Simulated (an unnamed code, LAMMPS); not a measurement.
# Charge trapping in glassy 76SiO2-18Al2O3-5BaO (mol %) (252 atoms), part 2 of 4

Aim: add and remove one electron in glassy 76SiO2-18Al2O3-5BaO (mol %) (252 atoms), with atoms held and relaxed, and read trapping energy and localisation.

unnamed code; Kohn-Sham DFT, PBE, PAW (set soft_1), plane waves.

The cell: 58 Si, 28 Al, 4 Ba and 162 O. The quench rate of 50 K/ps is many orders above laboratory rates. The starting topology of bonds comes from the classical model. The Brillouin zone is sampled at Γ only, in a cell whose shortest periodic width is 15 Å. No spin–orbit coupling is included.

So far. Step 2 (Single point at the start): The r.m.s. force at the start is 0.73 eV/Å. Step 3 (Relaxation): The relaxation converged after 23 steps, 11.0 eV below its start, with a largest force component of 0.044 eV/Å.

### Step 4. Single point at the relaxed geometry

The electronic structure is read at the final geometry, in a run of its own.

The input, input.yaml:

```yaml
crystal:
  lattice:
    - [14.91724, 0.0, 0.0]
    - [0.0, 14.91724, 0.0]
    - [0.0, 0.0, 14.91724]
  atoms:
    - { symbol: Si, position: [0.4086, 0.89109, 0.69032] }
    - { symbol: Si, position: [0.44508, 0.59912, 0.30687] }
    - { symbol: Si, position: [0.20334, 0.11337, 0.13837] }
    - { symbol: Si, position: [0.47557, 0.78936, 0.36904] }
    - { symbol: Si, position: [0.86377, 0.0006, 0.87419] }
    - { symbol: Si, position: [0.18407, 0.4711, 0.45952] }
    [... 240 atom lines left out ...]
    - { symbol: O, position: [0.73174, 0.77807, 0.08131] }
    - { symbol: O, position: [0.92233, 0.14892, 0.49963] }
    - { symbol: O, position: [0.22828, 0.41867, 0.37496] }
    - { symbol: O, position: [0.84939, 0.71117, 0.69657] }
    - { symbol: O, position: [0.35919, 0.40873, 0.94598] }
    - { symbol: O, position: [0.92094, 0.90626, 0.87725] }
kpoints:
  mp_grid: { grid: [1, 1, 1] }
hamiltonian:
  xc: pbe
  pseudopotentials: { kind: paw, paw: { folder: soft_1 } }
scf:
  occupations: { method: gaussian, width: 0.05 }
output:
  forces: true
  stress: true
  populations: true
  dos:
    method: { smearing: { sigma: 0.15 } }
    de: 0.1
    projected: { site_lists: { Al: [Al], Ba: [Ba], O: [O], Si: [Si] } }
  eigenvalues: true
  write_density: true
  write_potential: true
  volumetric_format: npy
  elf: true
```

On the command line:

```console
> dft run input.yaml --threads 16 --pin off --max-ram 31232MiB --backend cpu --events-out ev --progress --plain --runs-dir out
```

Numbers of over 12 decimals in the logs are rounded to 6 here.

Output:

```text
[...]
Crystal: 252 atoms, lattice volume = 3319.445 Å³
Basis set: ecut = 420 eV, 64973 PW (Γ), exchange–correlation on 200×200×200 points (8 copies of the dense FFT grid, shifted against one another)
Bands: 916, of which v1, the nominal top of the filled ones, is band 664 counted from 1 (663 counted from 0)
Symmetry: 1 space group operations
[...]
k-points: 1
[...]
SCF iter   1: F=—  HF=-168080.203362 eV  |F-HF|=—  |Δ(HF+E_count)|=         —  Δρ=1.20e-1  dr2=4.84e2  ethr=3.10e-3  ⟨swp⟩=8.0  Hψ=4877  notcnv=0  defer=231
[...]
SCF iter  13: F=-167943.172333 eV  HF=-167943.172333 eV  |F-HF|=7.01e-8  |Δ(HF+E_count)|=   7.96e-8  Δρ=1.95e-6  dr2=9.51e-8  ethr=7.53e-12  ⟨swp⟩=28.0  Hψ=9347  notcnv=0
SCF 1 converged in 13 iterations: F = -167943.172333 eV  dr2 = 9.51e-8
[...]
WARN: The input density's exchange-correlation potential varies sharply where the density is thin. Do not read a vacuum level from v_tot or v_xc, or from such a field of the output density. On a cell that repeats whose density bears no net charge and no dipole along the vacuum's axis use v_es (v_loc + v_h of the components); [...]
SCF converged after 13 iterations
Free energy (F): -167943.172333 eV
[...]
Internal energy: -167943.172333 eV  (E = F + TS)
E sigma→0 (E₀):  -167943.172333 eV
Fermi energy:    5.694568 eV
[...]
--- Forces (eV/Å), atoms counted from 1 ---
  atom   1  Si    -0.00604783    -0.00744779     0.00336199
  atom   2  Si    -0.01035328     0.00154885     0.00629476
  atom   3  Si    -0.00426876     0.00745578     0.00322032
  atom   4  Si    -0.00131631     0.00148337     0.00580006
  atom   5  Si    -0.02670175     0.00823484     0.02044854
  atom   6  Si    -0.00850362    -0.00627525    -0.00040002
  atom   7  Si     0.00110254    -0.01297865    -0.00192472
  atom   8  Si     0.00269956     0.01131404    -0.01696535
  atom   9  Si     0.00786385    -0.00018598    -0.00260095
  atom  10  Si     0.02213405     0.00252401     0.01332267
  atom  11  Si     0.00004639     0.00514173    -0.01029950
  atom  12  Si     0.01397420     0.00458830     0.00364720
  atom  13  Si    -0.01247318     0.00752136     0.00569138
  atom  14  Si     0.00293029     0.00705162    -0.00001383
[...]
atom 251  O     -0.00462356    -0.00038486    -0.00296414
  atom 252  O      0.00061948     0.00187910    -0.01147289
  max |Σ_I F_I| component: 2.68e-5 eV/Å
--- Stress (GPa, compression-positive) ---
        2.280618       0.332868       0.672116
        0.332875       0.725174       0.698744
        0.672116       0.698741       1.498839
  P = ⅓ Tr σ = 1.5015 GPa (15.015 kbar)
--- Band table (eV) ---
[...]
--- Löwdin populations: 252 sites ---
  site symbol       q [e]
     0     Si      2.3041
     1     Si      2.3315
     2     Si      2.3185
[...]
251      O      6.7539
  spilling = 0.012190 (of n_electrons = 1328.000000)
```

It took 84 s on 16 threads of Arm Neoverse V1, shared host; peak memory 7 GiB; 21 min of CPU time.

The program notes that the exchange-correlation potential is rough where the density is thin.

Read from the output:

```yaml
free_energy: -167943.1723 eV
free_energy_per_atom: -666.4412 eV/atom
scf_cycles: 13
pressure: 1.502 GPa
r_m_s_force_component: 0.00708 eV/Å
longest_force: 0.04784 eV/Å
fermi_energy: 5.695 eV
spacing_of_highest_filled_and_lowest_empty_level: 3.818 eV
spilling_of_the_projection: 0.01219
```

Löwdin charges by element and coordination (they lack the spilled electrons, 0.064 e an atom on average):

| element | coordination | atoms | mean charge (e) | spread | least | most |
| --- | --- | --- | --- | --- | --- | --- |
| Al | all | 28 | 1.37 | 0.0285 | 1.26 | 1.42 |
| Al | 4 | 25 | 1.38 | 0.029 | 1.26 | 1.42 |
| Al | 5 | 3 | 1.35 | 0.008 | 1.34 | 1.36 |
| Ba | all | 4 | 1.90 | 0.0248 | 1.87 | 1.92 |
| Ba | 5 | 1 | 1.92 | 0 | 1.92 | 1.92 |
| Ba | 7 | 2 | 1.87 | 0.0055 | 1.87 | 1.88 |
| Ba | 8 | 1 | 1.92 | 0 | 1.92 | 1.92 |
| O | all | 162 | -0.787 | 0.0446 | -0.997 | -0.715 |
| O | 2 | 113 | -0.779 | 0.0362 | -0.900 | -0.729 |
| O | 3 | 48 | -0.806 | 0.0554 | -0.997 | -0.715 |
| O | 4 | 1 | -0.751 | 0 | -0.751 | -0.751 |
| Si | all | 58 | 1.68 | 0.0227 | 1.62 | 1.72 |

Density of states as counts of states in windows of 1 eV (from the Fermi level), total and the larger projections:

| from (eV) | to (eV) | total | O p | Si p |
| --- | --- | --- | --- | --- |
| -14 | -13 | 13.1 | 0.4 | 0.1 |
| -13 | -12 | 10.7 | 1.6 | 0.1 |
| -12 | -11 | 19.7 | 12.5 | 0.9 |
| -11 | -10 | 34.7 | 22.8 | 2.1 |
| -10 | -9 | 46.4 | 32.4 | 4.3 |
| -9 | -8 | 73.8 | 55.4 | 9.6 |
| -8 | -7 | 101.2 | 78.5 | 12.6 |
| -7 | -6 | 105.1 | 85.6 | 8.7 |
| -6 | -5 | 147.3 | 129.0 | 6.8 |
| -5 | -4 | 179.0 | 165.0 | 4.7 |
| -4 | -3 | 178.4 | 169.1 | 2.8 |
| -3 | -2 | 80.4 | 77.0 | 0.8 |
| -2 | -1 | 4.2 | 4.0 | 0.0 |
| -1 | 1 | 0.0 | 0.0 | 0.0 |
| 1 | 2 | 1.4 | 0.0 | 0.0 |
| 2 | 3 | 8.4 | 0.5 | 0.6 |
| 3 | 4 | 37.4 | 2.7 | 3.8 |
| 4 | 5 | 48.3 | 4.5 | 8.0 |

Between -26 and -14 eV lie 326 more states.

The levels nearest the highest filled one (over half full), pooled over k-points and spins:

| level less the highest filled one (eV) | occupation |
| --- | --- |
| -0.377 | 2 |
| -0.299 | 2 |
| -0.255 | 2 |
| -0.142 | 2 |
| -0.0826 | 2 |
| 0 | 2 |
| 3.82 | 0 |
| 4.56 | 0 |
| 4.61 | 0 |
| 4.72 | 0 |
| 4.87 | 0 |
| 4.94 | 0 |

Electrostatic potential energy in the ab plane at fractional z = 0.070, with atoms of Si and Al and Ba and O within 0.2 Å of it. With pseudopotentials it is smooth inside the atoms' cores, unlike the true potential.

Values in eV, 13 rows by 16 columns, each cell a mean:
```
-14  -2  -5   5  10  10   2 -10  -5   6  -2  -6   6  10   9   3
  9   0 -13   6  10  11  10   9   9   9   8   8   8   9  10  10
  9   5 -18   4   9  10  10   9   7   7   8 -14 -10   7  10  10
  9   6   3   6   8   5   3   7  -3 -16  -1   1   3   8  10  10
 10   8   9   8   6 -11 -17   6 -17 -35 -15   7  10  10  10  10
  7   5   7   9   8   8   9   8   2  -4   3   6   6   4   5   4
-25   1   5   2   5   8   7  -9   4   8   2 -16 -18   0   5  -3
 -7   6   5  -6  -2  -4 -21 -17   5   8   8  -8 -19   6   8   4
 -4 -14  -8   7  -3 -11 -15  -3   5 -11   0   6 -21  -9  -4  -9
  8  -2  -4   5   8   4  -2 -14   1  -4   6   7 -14 -21 -13  -8
 10   9   4 -14 -10  -7  -5   7   8   8   9   8   6   3   8  10
 10   9   5   0   4   4 -24  -1   9   7  -5 -10   4   9  10  10
  9   2   1  -6   9   9  -9 -18   1   4 -28 -35  -5   8   9  10
```
Columns run along a (14.9 Å; values clipped at the 3rd and 97th percentile), rows up along b (14.9 Å). Atoms in or near the plane, at fractional coordinates: Si at (0.74, 0.47), Si at (0.82, 0.27), Al at (0.11, 0.95), Ba at (0.69, 0.03), O at (0.02, 0.47), O at (0.11, 0.31), O at (0.41, 0.09), O at (0.37, 0.66), O at (0.93, 0.29), O at (0.15, 0.83), O at (0.73, 0.78).

Valence density in the ab plane at fractional z = 0.070, with atoms of Si and Al and Ba and O within 0.2 Å of it. It is the smooth field of the valence electrons, not physical close to the nuclei.

Values in e/Å³, 13 rows by 16 columns, each cell a mean:
```
2.0 0.3 0.2 0.3 0.1 0.1 0.2 0.4 1.0 0.3 0.3 0.4 0.1 0.1 0.1 0.8
0.2 0.3 1.8 0.3 0.0 0.0 0.1 0.0 0.1 0.0 0.0 0.1 0.1 0.1 0.0 0.1
0.0 0.4 3.0 0.5 0.0 0.0 0.0 0.0 0.0 0.0 0.1 2.6 1.8 0.1 0.1 0.0
0.0 0.1 0.1 0.1 0.1 0.5 0.7 0.1 0.3 0.7 0.3 0.7 0.5 0.1 0.0 0.0
0.1 0.4 0.1 0.0 0.1 1.9 3.1 0.2 0.8 1.0 0.7 0.1 0.0 0.0 0.0 0.0
0.2 0.2 0.1 0.0 0.1 0.1 0.1 0.0 0.1 0.4 0.2 0.1 0.3 0.6 0.1 0.1
3.9 0.5 0.3 0.3 0.1 0.1 0.2 1.9 0.5 0.2 0.7 0.4 0.5 0.7 0.2 0.7
1.1 0.2 0.2 0.2 0.4 0.6 0.5 2.1 0.5 0.1 0.1 0.4 1.3 0.2 0.0 0.2
0.2 2.4 2.0 0.1 1.1 1.5 0.4 0.6 0.2 1.8 0.9 0.4 2.4 0.6 1.1 1.6
0.1 1.1 1.0 0.2 0.2 0.1 0.7 2.0 0.3 0.8 0.4 0.1 0.3 0.3 1.5 1.8
0.0 0.1 0.2 1.9 1.5 0.2 0.2 0.1 0.1 0.1 0.1 0.0 0.2 0.2 0.1 0.0
0.0 0.0 0.1 0.4 0.2 0.3 3.8 1.0 0.0 0.1 0.4 0.6 0.1 0.0 0.0 0.0
0.2 0.1 0.5 1.2 0.2 0.1 1.2 0.6 0.3 0.2 1.0 1.0 0.4 0.0 0.0 0.1
```
Columns run along a (14.9 Å), rows up along b (14.9 Å). Atoms in or near the plane, at fractional coordinates: Si at (0.74, 0.47), Si at (0.82, 0.27), Al at (0.11, 0.95), Ba at (0.69, 0.03), O at (0.02, 0.47), O at (0.11, 0.31), O at (0.41, 0.09), O at (0.37, 0.66), O at (0.93, 0.29), O at (0.15, 0.83), O at (0.73, 0.78).

The highest filled and lowest empty levels differ by 3.82 eV (at Γ alone); a semilocal functional tends to put such gaps too low. In a disordered cell it changes from sample to sample, and tail or defect levels can set it. Mean Löwdin charges: Al +1.37, Ba +1.90, O -0.79, Si +1.68 e (they miss 1.2 % of the electrons, so they add up to more than the cell's charge).

### Step 5. An extra electron, atoms held

The electron count changes by one with the atoms held: a vertical process, on a uniform background, with spin and a narrow Fermi–Dirac smearing. Its energy against the neutral cell hangs on the program's zero of potential.

The input, input.yaml:

```yaml
crystal:
  lattice:
    - [14.91724, 0.0, 0.0]
    - [0.0, 14.91724, 0.0]
    - [0.0, 0.0, 14.91724]
  atoms:
    [... the 252 atom lines of step 4 ...]
total_charge: -1
kpoints:
  mp_grid: { grid: [1, 1, 1] }
hamiltonian:
  xc: pbe
  pseudopotentials: { kind: paw, paw: { folder: soft_1 } }
scf:
  occupations: { method: fermi_dirac, width: 0.01 }
  lower_state_search: "off"
output:
  forces: true
  stress: true
  populations: intrinsic
  dos:
    method: { smearing: { sigma: 0.15 } }
    de: 0.1
    projected: { site_lists: { Al: [Al], Ba: [Ba], O: [O], Si: [Si] } }
  eigenvalues: true
  write_density: true
  write_potential: true
  volumetric_format: npy
magnetization:
  spin_polarized: true
  initial_magnetization: 1
```

Output:

```text
[...]
Crystal: 252 atoms, lattice volume = 3319.445 Å³
Basis set: ecut = 420 eV, 64973 PW (Γ), exchange–correlation on 200×200×200 points (8 copies of the dense FFT grid, shifted against one another)
Bands: 917, of which v1, the nominal top of the filled ones, is band 665 counted from 1 (664 counted from 0)
Symmetry: 1 space group operations
[...]
k-points: 1
[...]
Starting moments: Σ|m| = 1 μB on 252 of 252 sites
[...]
SCF iter   1: F=—  HF=-168072.026131 eV  |F-HF|=—  |Δ(HF+E_count)|=         —  Δρ=5.93e-2 (↑5.91e-2 ↓5.93e-2)  dr2=4.85e2  dr2_m=8.30e-2  M=1.000 μB ∫|m|=1.050 μB  β_m=1.00  ethr=3.10e-3  ⟨swp⟩=9.0  Hψ=9752  notcnv=0  defer=464
[...]
spin=Collinear: Resta preconditioning applied to the charge; magnetization (m = ρ↑ − ρ↓) channel mixes plain (no charge-response kernel on spin).
SCF iter   2: F=—  HF=-167966.177114 eV  |F-HF|=—  |Δ(HF+E_count)|=         —  Δρ=2.76e-2 (↑2.76e-2 ↓2.76e-2)  dr2=1.27e2  dr2_m=7.08e-3  M=1.000 μB ∫|m|=1.063 μB  β_m=0.30  ethr=3.10e-3  ⟨swp⟩=3.0  Hψ=3441  notcnv=0  defer=494
[...]
SCF iter  10: F=—  HF=-167935.582754 eV  |F-HF|=—  |Δ(HF+E_count)|=   3.62e-3  Δρ=1.42e-4 (↑1.42e-4 ↓1.37e-4)  dr2=3.98e-4  dr2_m=4.89e-4  M=0.048 μB ∫|m|=0.069 μB  β_m=0.30  ethr=2.02e-7  ⟨swp⟩=3.0  Hψ=2690  notcnv=0  defer=490
[...]
spin-set hold released at iteration 10 (site moments contracting): the magnetisation degrees of freedom join the quasi-Newton model from the next iteration; the mixer history was flushed
SCF iter  11: F=—  HF=-167935.583722 eV  |F-HF|=—  |Δ(HF+E_count)|=   9.67e-4  Δρ=1.02e-4 (↑1.02e-4 ↓9.99e-5)  dr2=2.05e-4  dr2_m=2.66e-4  M=0.040 μB ∫|m|=0.057 μB  β_m=0.65  ethr=3.00e-8  ⟨swp⟩=2.0  Hψ=2670  notcnv=0  defer=490
SCF iter  12: F=—  HF=-167935.585023 eV  |F-HF|=—  |Δ(HF+E_count)|=   1.30e-3  Δρ=2.11e-5 (↑2.07e-5 ↓2.11e-5)  dr2=3.79e-5  dr2_m=5.20e-6  M=0.015 μB ∫|m|=0.019 μB  β_m=0.64  ethr=1.54e-8  ⟨swp⟩=3.0  Hψ=4020  notcnv=0  defer=490
[...]
SCF iter  16: F=-167935.577296 eV  HF=-167935.577296 eV  |F-HF|=4.30e-8  |Δ(HF+E_count)|=   7.99e-8  Δρ=9.31e-7 (↑9.31e-7 ↓8.26e-7)  dr2=5.55e-8  dr2_m=6.52e-9  M=0.001 μB ∫|m|=0.001 μB  β_m=0.85  ethr=7.52e-12  ⟨swp⟩=23.0  Hψ=18667  notcnv=0
SCF iter  17: F=-167935.577296 eV  HF=-167935.577296 eV  |F-HF|=1.53e-8  |Δ(HF+E_count)|=   6.34e-8  Δρ=5.44e-7 (↑4.78e-7 ↓5.44e-7)  dr2=2.57e-8  dr2_m=3.10e-10  M=0.000 μB ∫|m|=0.000 μB  ethr=4.18e-12  ⟨swp⟩=7.0  Hψ=11690  notcnv=0
WARN: the starting moments were not kept: the SCF closed with an absolute magnetisation of 1.6e-4 μB, where they sum to 1 μB in size (252 sites). That is at most 0.1 of that sum. Measured as dr2_m measures the in/out step, that magnetisation stands 6.5e-11 eV from none, [...]
SCF 1 converged in 17 iterations: F = -167935.577296 eV  dr2 = 2.57e-8
[...]
SCF converged after 17 iterations
Magnetization: 0.0001 μB (664.5001 up, 664.4999 down)
Absolute magnetization: 0.0002 μB (∫|ρ↑−ρ↓|, with the PAW one-centre terms)
[...]
Per-site moments (μB) at R_I (Å): [(3.5688459985161256e-8, 0.660102), (1.1903016020557677e-7, 0.665621), (1.7219811375792395e-7, 0.660202), (9.047277685604752e-8, 0.651760), (7.353439731887168e-9, 0.659710), [...]
Free energy (F): -167935.577296 eV
[...]
Internal energy: -167935.563433 eV  (E = F + TS)
E sigma→0 (E₀):  -167935.570364 eV
Entropy (-TS):   -0.013863 eV (-0.055 meV/atom)
Fermi energy:    7.612391 eV
[...]
Σ components = -167935.577296   (vs F -167935.577296, Δ=0.00e0)
--- Forces (eV/Å), atoms counted from 1 ---
  atom   1  Si    -0.02051143     0.00523650     0.03952780
  atom   2  Si     0.03468230     0.00600060    -0.07601626
  atom   3  Si    -0.04977436    -0.03626861    -0.01601424
  atom   4  Si     0.00687006    -0.00093645    -0.08440002
[...]
atom 252  O     -0.03881794    -0.00354262    -0.04311148
  max |Σ_I F_I| component: 5.59e-5 eV/Å
--- Stress (GPa, compression-positive) ---
        2.427822       0.322542       0.657480
        0.322549       0.893101       0.678933
        0.657480       0.678930       1.670461
  P = ⅓ Tr σ = 1.6638 GPa (16.638 kbar)
--- Band table (eV) ---
[...]
--- intrinsic populations: 252 sites ---
  site symbol       q [e]    m [muB]
     0     Si      2.3319     0.0000
     1     Si      2.3599     0.0000
     2     Si      2.3458     0.0000
[...]
251      O      6.8465     0.0000
  spilling = -0.000000 (of n_electrons = 1329.000000)
```

The job ended after 3.3 min (16 threads; peak memory 13 GiB; 52 min of CPU time).

The program notes that starting moments were not kept.

An extra electron, atoms held: the energy stands 7.60 eV above that of the reference. An odd electron should give 1 μB; this run ended with the carrier shared between both spins.

The levels nearest the highest filled one (over half full), pooled over k-points and spins:

| level less the highest filled one (eV) | occupation |
| --- | --- |
| -3.90 | 1 |
| -3.90 | 1 |
| 0 | 0.5 |
| 0 | 0.5 |
| 0.755 | 0 |
| 0.755 | 0 |
| 0.805 | 0 |
| 0.805 | 0 |

### Step 6. An extra electron, atoms relaxed

The atoms now respond to the charge; the energy gained comes from screening by the atoms, from trapping if the charge localises, and from any strain left in the reference.

input.yaml, the sections that differ from step 5:

```yaml
output:
  forces: true
relax:
  f_tol: 0.05
  max_steps: 90
# crystal, total_charge, kpoints, hamiltonian, scf, magnetization: as in step 5
```

Output:

```text
[...]
Crystal: 252 atoms, lattice volume = 3319.445 Å³
Basis set: ecut = 420 eV, 64973 PW (Γ), exchange–correlation on 200×200×200 points (8 copies of the dense FFT grid, shifted against one another)
Bands: 917, of which v1, the nominal top of the filled ones, is band 665 counted from 1 (664 counted from 0)
Symmetry: 1 space group operations
[...]
k-points: 1
[...]
Starting moments: Σ|m| = 1 μB on 252 of 252 sites
[...]
SCF iter   1: F=—  HF=-168072.026132 eV  |F-HF|=—  |Δ(HF+E_count)|=         —  Δρ=5.93e-2 (↑5.91e-2 ↓5.93e-2)  dr2=4.85e2  dr2_m=8.30e-2  M=1.000 μB ∫|m|=1.050 μB  β_m=1.00  ethr=3.10e-3  ⟨swp⟩=9.0  Hψ=9752  notcnv=0  defer=464
[...]
SCF iter  14: F=-167935.577294 eV  HF=-167935.577295 eV  |F-HF|=8.79e-7  |Δ(HF+E_count)|=   1.04e-5  Δρ=4.52e-6 (↑4.39e-6 ↓4.52e-6)  dr2=2.10e-6  dr2_m=3.90e-8  M=0.002 μB ∫|m|=0.003 μB  ethr=3.90e-10  ⟨swp⟩=1.0  Hψ=4530  notcnv=0
[...]
SCF 1 converged in 14 iterations: F = -167935.577294 eV  dr2 = 2.10e-6
[...]
relax step   1: F+E_penalty+E_count = -167935.57729438 eV  Δ(F+E_penalty+E_count) = +0.000e0 eV  max|allowed force component| = 1.010e-1 eV/Å  Δτ_max = 0.0000 Å  (14 SCF iters, dr2 threshold 6.25e-5 eV, accepted)
[...]
relax step   2: F+E_penalty+E_count = -167935.57049897 eV  Δ(F+E_penalty+E_count) = +6.795e-3 eV  max|allowed force component| = 2.563e-1 eV/Å  Δτ_max = 0.0745 Å  (17 SCF iters, rejected (line search))
[...]
relax step   3: F+E_penalty+E_count = -167935.58546129 eV  Δ(F+E_penalty+E_count) = -8.167e-3 eV  max|allowed force component| = 6.316e-2 eV/Å  Δτ_max = 0.0230 Å  (17 SCF iters, accepted)
[...]
relax step   4: F+E_penalty+E_count = -167935.58808210 eV  Δ(F+E_penalty+E_count) = -2.621e-3 eV  max|allowed force component| = 6.507e-2 eV/Å  Δτ_max = 0.0121 Å  (15 SCF iters, accepted)
[...]
relax step   5: F+E_penalty+E_count = -167935.58986241 eV  Δ(F+E_penalty+E_count) = -1.780e-3 eV  max|allowed force component| = 2.200e-2 eV/Å  Δτ_max = 0.0136 Å  (14 SCF iters, accepted)
SCF converged after 14 iterations
Magnetization: 0.0000 μB (664.5000 up, 664.5000 down)
Absolute magnetization: 0.0000 μB (∫|ρ↑−ρ↓|, with the PAW one-centre terms)
[...]
Per-site moments (μB) at R_I (Å): [(2.333742347853571e-11, 0.660156), (1.3849966591179082e-10, 0.665756), (1.9443237939026066e-10, 0.660374), (-5.854303969952178e-11, 0.651599), (-3.899007759531022e-10, [...]
Free energy (F): -167935.589862 eV
[...]
Internal energy: -167935.575999 eV  (E = F + TS)
E sigma→0 (E₀):  -167935.582931 eV
Entropy (-TS):   -0.013863 eV (-0.055 meV/atom)
Fermi energy:    7.590441 eV
[...]
--- Forces (eV/Å), atoms counted from 1 ---
  atom   1  Si     0.00069366    -0.00229582    -0.00366477
  atom   2  Si     0.00932886    -0.01097686    -0.00118958
  atom   3  Si    -0.00194779     0.00790836     0.00562188
  atom   4  Si     0.00234750    -0.00616212     0.00603243
  atom   5  Si     0.00345209    -0.00113671    -0.00906742
  atom   6  Si    -0.00227925     0.00682210     0.00037037
  atom   7  Si     0.00360853     0.00126459    -0.01250015
  atom   8  Si     0.00732845    -0.00695394     0.01288372
  atom   9  Si     0.00716573    -0.00328220    -0.00388207
  atom  10  Si     0.01171411    -0.00082850     0.00800110
  atom  11  Si    -0.01145918     0.00280437     0.00429847
  atom  12  Si     0.00273833     0.01203231     0.00159322
  atom  13  Si     0.00545426    -0.00609339    -0.00315879
  atom  14  Si     0.01333508    -0.00078908     0.01045776
[...]
atom 251  O     -0.00018738    -0.00183827    -0.00022543
  atom 252  O     -0.00917325    -0.00578066    -0.00874862
  max |Σ_I F_I| component: 1.80e-4 eV/Å
--- Relaxed structure (5 steps of the walk, 4 accepted, 0 SCFs on fresh bases) ---
  F+E_penalty+E_count = -167935.58986241 eV   max|allowed force component| = 2.200e-2 eV/Å
  atoms:
    - { symbol: Si, position: [0.408726, 0.891086, 0.690386] }
    - { symbol: Si, position: [0.445045, 0.599084, 0.306939] }
    - { symbol: Si, position: [0.203228, 0.113387, 0.138414] }
    - { symbol: Si, position: [0.475539, 0.789386, 0.368958] }
[...]
- { symbol: O, position: [0.920726, 0.906281, 0.877139] }
```

The job ended after 8.3 min (16 threads; peak memory 12 GiB; 2.1 h of CPU time).

The relaxation converged after 5 steps, 0.0126 eV below its start, with a largest force component of 0.022 eV/Å.

An extra electron, atoms relaxed: the energy stands 7.58 eV above that of the reference. An odd electron should give 1 μB; this run ended with the carrier shared between both spins.

(Part 2 of 4 ends here.)

[Logs are printed without paths, hosts, clocks, repeated set-up lines and the standing remarks that a program may print on its own settings, such as how far it seeks lower states.]

[Hosts, paths, dates, database ids (printed as entryN), source tags and the programs' standing remarks are cut or masked in the printed files.]
